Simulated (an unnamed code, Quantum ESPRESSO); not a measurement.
# Gate doping of 1T-HfO2, 2 layers, AB stacking, part 3 of 8

Wanted: induced charge and band edges of 1T-HfO2, 2 layers, AB stacking beside a charged plate.

Quantum ESPRESSO 7.5; plane-wave DFT, PBE, GBRV ultrasoft pseudopotentials; geometry by the unnamed code with PAW datasets.

So far. Step 3 (SCF with pw.x: neutral sheet, no gate): The run needed 27 iterations to bring the estimated error under 1e-07 Ry.

## 6. Bands along a path: neutral sheet, no gate

The density is frozen and the levels are solved along a path.

The input, g0.bands.in:

```
&control
  prefix = 'g0.bands'
  outdir = './out'
  pseudo_dir = './pseudo'
  calculation = 'bands'
  tefield = .true.
  dipfield = .true.
/
&system
  ibrav = 0
  nat = 6
  ntyp = 2
  ecutwfc = 40
  ecutrho = 200
  occupations = 'smearing'
  smearing = 'fd'
  degauss = 0.004
  edir = 3
  emaxpos = 0.179185
  eopreg = 0.01
  eamp = 0.0
  nbnd = 30
/
&electrons
  conv_thr = 1e-07
  mixing_beta = 0.4
  electron_maxstep = 120
  mixing_mode = 'local-TF'
/
ATOMIC_SPECIES
  O   15.9990  o_pbe_v1.2.uspp.F.UPF
  Hf  178.4900  hf_pbe_v1.uspp.F.UPF
CELL_PARAMETERS angstrom
  3.26072337209420 0.00000000000000 -0.00000000000000
  -1.63036168604710 2.82386927494724 0.00000000000000
  -0.00000000000000 -0.00000000000000 30.33718175170000
ATOMIC_POSITIONS crystal
  O   0.666666666667 0.333333333333 0.400898875440
  Hf  -0.000000000000 -0.000000000000 0.432764560483
  O   0.333333333333 0.666666666667 0.463922571039
  O   0.000000000000 -0.000000000000 0.536077431475
  Hf  0.333333333333 0.666666666667 0.567235436266
  O   0.666666666667 0.333333333333 0.599101125296
K_POINTS crystal_b
4
  0.0000000000 0.0000000000 0.0000000000 14
  0.5000000000 0.0000000000 0.0000000000 14
  0.3333333333 0.3333333333 0.0000000000 14
  0.0000000000 0.0000000000 0.0000000000 1
```

Run with:

```sh
cp -r out/g0.save out/g0.bands.save
cp out/g0.xml out/g0.bands.xml
OMP_NUM_THREADS=1 mpirun -n 4 pw.x -nk 4 -in g0.bands.in > g0.bands.out
```

The program printed:

```text
[banner, memory and clock lines left out]
Program PWSCF v.7.5 starts

          URL

     Presently no symmetry can be used with electric field

     Atomic positions and unit cell read from directory:
     ./out/g0.bands.save/

     G-vector sticks info

     bravais-lattice index     =            0
     lattice parameter (alat)  =       6.1619  a.u.
     unit-cell volume          =    1885.0826 (a.u.)^3
     number of atoms/cell      =            6
     number of atomic types    =            2
     number of electrons       =        48.00
     number of Kohn-Sham states=           30
     kinetic-energy cutoff     =      40.0000  Ry
     charge density cutoff     =     200.0000  Ry
     Exchange-correlation= SLA  PW   PBE  PBE
                           (   1   4   3   4   0   0   0)

     celldm(1)=   6.161874  celldm(2)=   0.000000  celldm(3)=   0.000000
     celldm(4)=   0.000000  celldm(5)=   0.000000  celldm(6)=   0.000000

     crystal axes: (cart. coord. in units of alat)
               a(1) = (   1.000000   0.000000  -0.000000 )
               a(2) = (  -0.500000   0.866025   0.000000 )
               a(3) = (  -0.000000  -0.000000   9.303820 )

     reciprocal axes: (cart. coord. in units 2 pi/alat)
               b(1) = (  1.000000  0.577350  0.000000 )
               b(2) = (  0.000000  1.154701  0.000000 )
               b(3) = (  0.000000  0.000000  0.107483 )

     PseudoPot. # 1 for O  read from file:
     ./pseudo/o_pbe_v1.2.uspp.F.UPF
     Pseudo is Ultrasoft + core correction, Zval =  6.0
     Generated by new atomic code, or converted to UPF format
     Using radial grid of  737 points,  5 beta functions with:
                l(1) =   0
                l(2) =   0
                l(3) =   1
                l(4) =   1
                l(5) =   2
     Q(r) pseudized with  8 coefficients,  rinner =    0.900   0.900   0.900
                                                       0.900   0.900

     PseudoPot. # 2 for Hf read from file:
     ./pseudo/hf_pbe_v1.uspp.F.UPF
     Pseudo is Ultrasoft + core correction, Zval = 12.0
     Generated by new atomic code, or converted to UPF format
     Using radial grid of  921 points,  8 beta functions with:
                l(1) =   0
                l(2) =   0
                l(3) =   0
                l(4) =   1
                l(5) =   1
                l(6) =   2
                l(7) =   2
                l(8) =   3
     Q(r) pseudized with  6 coefficients,  rinner =    1.200   1.200   1.200
                                                       1.200   1.200   1.200
                                                       1.200

     atomic species   valence    mass     pseudopotential
     O                 6.00    15.99900     O ( 1.00)
     Hf               12.00   178.49000     Hf( 1.00)

     No symmetry found

   Cartesian axes

     site n.     atom                  positions (alat units)
         1        O      tau(   1) = (   0.5000000   0.2886751   3.7298908  )
         2        Hf     tau(   2) = (   0.0000000  -0.0000000   4.0263634  )
         3        O      tau(   3) = (  -0.0000000   0.5773503   4.3162519  )
         4        O      tau(   4) = (   0.0000000   0.0000000   4.9875677  )
         5        Hf     tau(   5) = (  -0.0000000   0.5773503   5.2774561  )
         6        O      tau(   6) = (   0.5000000   0.2886751   5.5739287  )

     number of k points=    43  Fermi-Dirac smearing, width (Ry)=  0.0040
                       cart. coord. in units 2pi/alat
        k(    1) = (   0.0000000   0.0000000   0.0000000), wk =   0.0465116
        k(    2) = (   0.0357143   0.0206197   0.0000000), wk =   0.0465116
        k(    3) = (   0.0714286   0.0412393   0.0000000), wk =   0.0465116
        k(    4) = (   0.1071429   0.0618590   0.0000000), wk =   0.0465116
        k(    5) = (   0.1428571   0.0824786   0.0000000), wk =   0.0465116
        k(    6) = (   0.1785714   0.1030983   0.0000000), wk =   0.0465116
        k(    7) = (   0.2142857   0.1237179   0.0000000), wk =   0.0465116
        k(    8) = (   0.2500000   0.1443376   0.0000000), wk =   0.0465116
        k(    9) = (   0.2857143   0.1649572   0.0000000), wk =   0.0465116
        k(   10) = (   0.3214286   0.1855769   0.0000000), wk =   0.0465116
        k(   11) = (   0.3571429   0.2061965   0.0000000), wk =   0.0465116
        k(   12) = (   0.3928571   0.2268162   0.0000000), wk =   0.0465116
        k(   13) = (   0.4285714   0.2474358   0.0000000), wk =   0.0465116
        k(   14) = (   0.4642857   0.2680555   0.0000000), wk =   0.0465116
        k(   15) = (   0.5000000   0.2886751   0.0000000), wk =   0.0465116
        k(   16) = (   0.4880952   0.3092948   0.0000000), wk =   0.0465116
        k(   17) = (   0.4761905   0.3299144   0.0000000), wk =   0.0465116
        k(   18) = (   0.4642857   0.3505341   0.0000000), wk =   0.0465116
        k(   19) = (   0.4523810   0.3711537   0.0000000), wk =   0.0465116
        k(   20) = (   0.4404762   0.3917734   0.0000000), wk =   0.0465116
        k(   21) = (   0.4285714   0.4123930   0.0000000), wk =   0.0465116
        k(   22) = (   0.4166667   0.4330127   0.0000000), wk =   0.0465116
        k(   23) = (   0.4047619   0.4536324   0.0000000), wk =   0.0465116
        k(   24) = (   0.3928571   0.4742520   0.0000000), wk =   0.0465116
        k(   25) = (   0.3809524   0.4948717   0.0000000), wk =   0.0465116
        k(   26) = (   0.3690476   0.5154913   0.0000000), wk =   0.0465116
        k(   27) = (   0.3571429   0.5361110   0.0000000), wk =   0.0465116
        k(   28) = (   0.3452381   0.5567306   0.0000000), wk =   0.0465116
        k(   29) = (   0.3333333   0.5773503   0.0000000), wk =   0.0465116
        k(   30) = (   0.3095238   0.5361110   0.0000000), wk =   0.0465116
        k(   31) = (   0.2857143   0.4948717   0.0000000), wk =   0.0465116
        k(   32) = (   0.2619048   0.4536324   0.0000000), wk =   0.0465116
        k(   33) = (   0.2380952   0.4123930   0.0000000), wk =   0.0465116
        k(   34) = (   0.2142857   0.3711537   0.0000000), wk =   0.0465116
        k(   35) = (   0.1904762   0.3299144   0.0000000), wk =   0.0465116
        k(   36) = (   0.1666667   0.2886751   0.0000000), wk =   0.0465116
        k(   37) = (   0.1428571   0.2474358   0.0000000), wk =   0.0465116
        k(   38) = (   0.1190476   0.2061965   0.0000000), wk =   0.0465116
        k(   39) = (   0.0952381   0.1649572   0.0000000), wk =   0.0465116
        k(   40) = (   0.0714286   0.1237179   0.0000000), wk =   0.0465116
        k(   41) = (   0.0476190   0.0824786   0.0000000), wk =   0.0465116
        k(   42) = (   0.0238095   0.0412393   0.0000000), wk =   0.0465116
[...]
1.4569   2.0855   2.6001   2.6827   3.5259   3.5478

          k = 0.4286 0.4124 0.0000 (  8070 PWs)   bands (ev):

   -63.4899 -63.4882 -32.6520 -32.6503 -32.2111 -32.2075 -32.1807 -32.1786
   -19.5811 -19.5116 -18.7007 -18.6632  -7.5887  -7.1172  -6.2168  -5.9649
    -5.5489  -5.0335  -4.8944  -4.7991  -4.4622  -4.1198  -4.0832  -3.5724
     1.5047   2.1115   2.6072   2.7016   3.4702   3.4850

          k = 0.4167 0.4330 0.0000 (  8060 PWs)   bands (ev):

   -63.4894 -63.4877 -32.6341 -32.6324 -32.2129 -32.2116 -32.2079 -32.2056
   -19.5260 -19.4608 -18.7411 -18.7083  -7.4823  -7.0124  -6.2586  -6.0015
    -5.5593  -5.1832  -4.9387  -4.7265  -4.4604  -4.1487  -4.0840  -3.5860
     1.5482   2.1110   2.6388   2.7275   3.4140   3.4223

          k = 0.4048 0.4536 0.0000 (  8050 PWs)   bands (ev):

   -63.4889 -63.4873 -32.6138 -32.6121 -32.2468 -32.2449 -32.2071 -32.2043
   -19.4667 -19.4067 -18.7846 -18.7570  -7.3637  -6.8970  -6.2982  -6.0379
    -5.5956  -5.3391  -4.9698  -4.6568  -4.4458  -4.2109  -4.0568  -3.6054
     1.5854   2.0841   2.6931   2.7599   3.3597   3.3624

          k = 0.3929 0.4743 0.0000 (  8054 PWs)   bands (ev):

   -63.4885 -63.4868 -32.5915 -32.5898 -32.2828 -32.2808 -32.2053 -32.2027
   -19.4050 -19.3510 -18.8300 -18.8082  -7.2347  -6.7742  -6.3358  -6.0757
    -5.6582  -5.4955  -4.9755  -4.5933  -4.4245  -4.2806  -4.0266  -3.6313
     1.6164   2.0384   2.7612   2.7972   3.3064   3.3095

          k = 0.3810 0.4949 0.0000 (  8060 PWs)   bands (ev):

   -63.4881 -63.4864 -32.5673 -32.5656 -32.3194 -32.3175 -32.2036 -32.2012
   -19.3429 -19.2957 -18.8760 -18.8602  -7.0977  -6.6479  -6.3723  -6.1176
    -5.7368  -5.6475  -4.9545  -4.5387  -4.4011  -4.3556  -3.9944  -3.6640
     1.6432   1.9825   2.8342   2.8367   3.2563   3.2631

          k = 0.3690 0.5155 0.0000 (  8066 PWs)   bands (ev):

   -63.4877 -63.4860 -32.5415 -32.5398 -32.3560 -32.3541 -32.2021 -32.2000
   -19.2828 -19.2436 -18.9205 -18.9109  -6.9553  -6.5252  -6.4092  -6.1655
    -5.8151  -5.7901  -4.9116  -4.4975  -4.4321  -4.3788  -3.9604  -3.7031
     1.6685   1.9228   2.8744   2.9065   3.2118   3.2215

          k = 0.3571 0.5361 0.0000 (  8072 PWs)   bands (ev):

   -63.4874 -63.4857 -32.5144 -32.5127 -32.3915 -32.3895 -32.2009 -32.1990
   -19.2280 -19.1983 -18.9611 -18.9568  -6.8112  -6.4482  -6.4259  -6.2084
    -5.9182  -5.8783  -4.8519  -4.5274  -4.4526  -4.3601  -3.9239  -3.7473
     1.6952   1.8642   2.9072   2.9728   3.1729   3.1853

          k = 0.3452 0.5567 0.0000 (  8078 PWs)   bands (ev):

   -63.4872 -63.4855 -32.4862 -32.4845 -32.4250 -32.4231 -32.2000 -32.1984
   -19.1843 -19.1673 -18.9929 -18.9908  -6.6729  -6.4875  -6.4115  -6.1893
    -6.0271  -5.9189  -4.7792  -4.6104  -4.4350  -4.3473  -3.8844  -3.7945
     1.7263   1.8103   2.9304   3.0279   3.1420   3.1557

          k = 0.3333 0.5774 0.0000 (  8082 PWs)   bands (ev):

   -63.4871 -63.4855 -32.4617 -32.4600 -32.4516 -32.4493 -32.1998 -32.1982
   -19.1624 -19.1609 -19.0055 -19.0033  -6.5939  -6.4788  -6.4780  -6.1144
    -6.1133  -5.9340  -4.6969  -4.6963  -4.4285  -4.3427  -3.8417  -3.8406
     1.7634   1.7646   2.9391   3.0533   3.1344   3.1359

          k = 0.3095 0.5361 0.0000 (  8072 PWs)   bands (ev):

   -63.4874 -63.4858 -32.5086 -32.5067 -32.3964 -32.3943 -32.2010 -32.1992
   -19.2124 -19.1830 -18.9800 -18.9713  -6.6898  -6.6470  -6.2542  -6.2160
    -6.0306  -5.8612  -4.8657  -4.5254  -4.4536  -4.3541  -3.9172  -3.7432
     1.7029   1.8647   2.9042   3.0007   3.1251   3.2023

          k = 0.2857 0.4949 0.0000 (  8052 PWs)   bands (ev):

   -63.4884 -63.4868 -32.5425 -32.5407 -32.3370 -32.3345 -32.2044 -32.2020
   -19.2744 -19.2222 -18.9618 -18.9362  -6.7907  -6.7802  -6.3102  -6.0229
    -6.0177  -5.7589  -5.0175  -4.5201  -4.5070  -4.2527  -3.9530  -3.6343
     1.6915   1.9988   2.8201   2.9152   3.1372   3.2697

          k = 0.2619 0.4536 0.0000 (  8054 PWs)   bands (ev):

   -63.4902 -63.4885 -32.5557 -32.5538 -32.2828 -32.2789 -32.2074 -32.2051
   -19.3204 -19.2425 -18.9787 -18.9374  -6.8496  -6.8418  -6.3843  -6.0152
    -5.8802  -5.7212  -5.1344  -4.6095  -4.6050  -4.1057  -3.9220  -3.5256
     1.7301   2.1527   2.7131   2.8114   3.1581   3.3235

          k = 0.2381 0.4124 0.0000 (  8048 PWs)   bands (ev):

   -63.4927 -63.4911 -32.5464 -32.5446 -32.2518 -32.2443 -32.1943 -32.1926
   -19.3483 -19.2358 -19.0317 -18.9836  -6.8460  -6.8367  -6.4677  -6.0354
    -5.8332  -5.7506  -5.1956  -4.7000  -4.6892  -4.1018  -3.7660  -3.4322
     1.8093   2.2925   2.6049   2.6918   3.1894   3.3607

          k = 0.2143 0.3712 0.0000 (  8054 PWs)   bands (ev):

   -63.4960 -63.4943 -32.5147 -32.5129 -32.2559 -32.2469 -32.1529 -32.1512
   -19.3740 -19.2016 -19.1019 -19.0735  -6.8041  -6.7708  -6.5373  -6.0977
    -5.8880  -5.8309  -5.2027  -4.7621  -4.7171  -4.1753  -3.5862  -3.3701
     1.9119   2.3363   2.5545   2.5616   3.2293   3.3695

          k = 0.1905 0.3299 0.0000 (  8048 PWs)   bands (ev):

   -63.4998 -63.4982 -32.4623 -32.4605 -32.2714 -32.2614 -32.1079 -32.1062
   -19.4444 -19.2179 -19.1376 -19.1254  -6.8274  -6.6376  -6.5254  -6.2028
    -6.0089  -5.9471  -5.2032  -4.7492  -4.6730  -4.2859  -3.4310  -3.3538
     2.0147   2.2496   2.4306   2.5744   3.2658   3.3347

          k = 0.1667 0.2887 0.0000 (  8040 PWs)   bands (ev):

   -63.5041 -63.5024 -32.3926 -32.3907 -32.2907 -32.2795 -32.0670 -32.0653
   -19.5849 -19.3770 -19.1078 -19.0418  -6.9130  -6.4976  -6.4691  -6.3079
    -6.1502  -6.0842  -5.1959  -4.6464  -4.5774  -4.3937  -3.3928  -3.3151
     2.0832   2.1340   2.3199   2.5525   3.2512   3.2812

          k = 0.1429 0.2474 0.0000 (  8028 PWs)   bands (ev):

   -63.5085 -63.5068 -32.3166 -32.3091 -32.3048 -32.2992 -32.0317 -32.0300
   -19.7643 -19.5600 -19.0377 -18.9361  -7.0045  -6.5401  -6.4894  -6.3185
    -6.2786  -6.1490  -5.1018  -4.5625  -4.4889  -4.3459  -3.4881  -3.2456
     2.0266   2.0649   2.2679   2.4637   3.1299   3.2515

          k = 0.1190 0.2062 0.0000 (  8018 PWs)   bands (ev):

   -63.5129 -63.5112 -32.3330 -32.3188 -32.2215 -32.2198 -32.0024 -32.0006
   -19.9550 -19.7493 -18.9494 -18.8205  -7.0794  -6.6685  -6.5964  -6.4534
    -6.4059  -6.0429  -4.8866  -4.5706  -4.3103  -4.1681  -3.6280  -3.2225
     1.9393   1.9835   2.2401   2.3283   2.9867   3.1456

          k = 0.0952 0.1650 0.0000 (  8027 PWs)   bands (ev):

   -63.5169 -63.5152 -32.3522 -32.3371 -32.1341 -32.1324 -31.9788 -31.9771
   -20.1382 -19.9303 -18.8566 -18.7051  -7.1297  -6.7888  -6.7251  -6.6055
    -6.5501  -5.9894  -4.6002  -4.4660  -4.1360  -3.9764  -3.7815  -3.2383
     1.8774   1.9002   2.1750   2.1773   2.8302   2.9499

          k = 0.0714 0.1237 0.0000 (  8013 PWs)   bands (ev):

   -63.5203 -63.5187 -32.3688 -32.3528 -32.0554 -32.0537 -31.9609 -31.9591
   -20.2985 -20.0889 -18.7708 -18.6006  -7.1535  -6.8874  -6.8432  -6.7394
    -6.6922  -6.0113  -4.3500  -4.2587  -3.9964  -3.8628  -3.8039  -3.2797
     1.8329   1.8411   2.0272   2.0769   2.6695   2.6973

          k = 0.0476 0.0825 0.0000 (  8045 PWs)   bands (ev):

   -63.5230 -63.5213 -32.3815 -32.3649 -31.9928 -31.9911 -31.9485 -31.9467
   -20.4233 -20.2124 -18.7015 -18.5170  -7.1540  -6.9596  -6.9372  -6.8429
    -6.8122  -6.0649  -4.3162  -4.0138  -3.8374  -3.7887  -3.6743  -3.3345
     1.7868   1.8240   1.8982   1.9615   2.4531   2.5280

          k = 0.0238 0.0412 0.0000 (  8089 PWs)   bands (ev):

   -63.5246 -63.5229 -32.3895 -32.3726 -31.9526 -31.9509 -31.9411 -31.9393
   -20.5025 -20.2909 -18.6566 -18.4631  -7.1401  -7.0033  -6.9976  -6.9081
    -6.8971  -6.1110  -4.3835  -3.7998  -3.7282  -3.6460  -3.5999  -3.3959
     1.7625   1.7926   1.8277   1.8646   2.2833   2.4327

          k = 0.0000 0.0000 0.0000 (  8083 PWs)   bands (ev):

   -63.5252 -63.5235 -32.3921 -32.3752 -31.9387 -31.9387 -31.9369 -31.9369
   -20.5297 -20.3178 -18.6410 -18.4444  -7.1305  -7.0179  -7.0179  -6.9303
    -6.9303  -6.1286  -4.4142  -3.6997  -3.6997  -3.5772  -3.5772  -3.4366
     1.7566   1.7566   1.8249   1.8249   2.2244   2.3994

     XML data file, pseudopotentials, collected wavefunctions

[key lines of the parts left out:]
Dipole field         -0.0000 Ry au,
```

Read from the output:

```
valence top, on the run's zero       : -3.223 eV
conduction bottom, on the run's zero : 1.295 eV
gap by band count                    : 4.517 eV
```

Band numbers count within the set of bands kept for display. Electronic bands along the path, in eV, zero at the highest filled level of the SCF mesh; v1 is the highest filled band, c1 the lowest empty one:

```
  point     v4     v3     v2     v1    c1    c2    c3    c4
      Γ  -0.47  -0.34  -0.34  -0.20  4.99  4.99  5.06  5.06
halfway  -1.08  -0.88  -0.36  -0.05  4.81  5.08  6.05  6.06
      M  -1.05  -0.99  -0.69  -0.32  4.53  5.15  5.89  5.89
halfway  -1.23  -0.92  -0.85  -0.35  4.78  5.34  5.87  5.96
      K  -1.20  -1.11  -0.61  -0.61  5.00  5.00  6.17  6.29
halfway  -1.34  -1.16  -0.16  -0.08  5.32  5.37  5.55  5.79
      Γ  -0.47  -0.34  -0.34  -0.20  4.99  4.99  5.06  5.06
```

Along this path the valence top lies between K and Γ and the conduction bottom at M.

[end of part 3 of 8]

[Logs are printed without paths, hosts, clocks, repeated set-up lines and the standing remarks that a program may print on its own settings, such as how far it seeks lower states.]

[Hosts, paths, dates, database ids (printed as entryN), source tags and the programs' standing remarks are cut or masked in the printed files.]

[Maps of the electrostatic potential energy from the unnamed code leave out the sawtooth potential of an applied field or a dipole correction, so their vacuum need not be flat; planar profiles and work functions include it.]
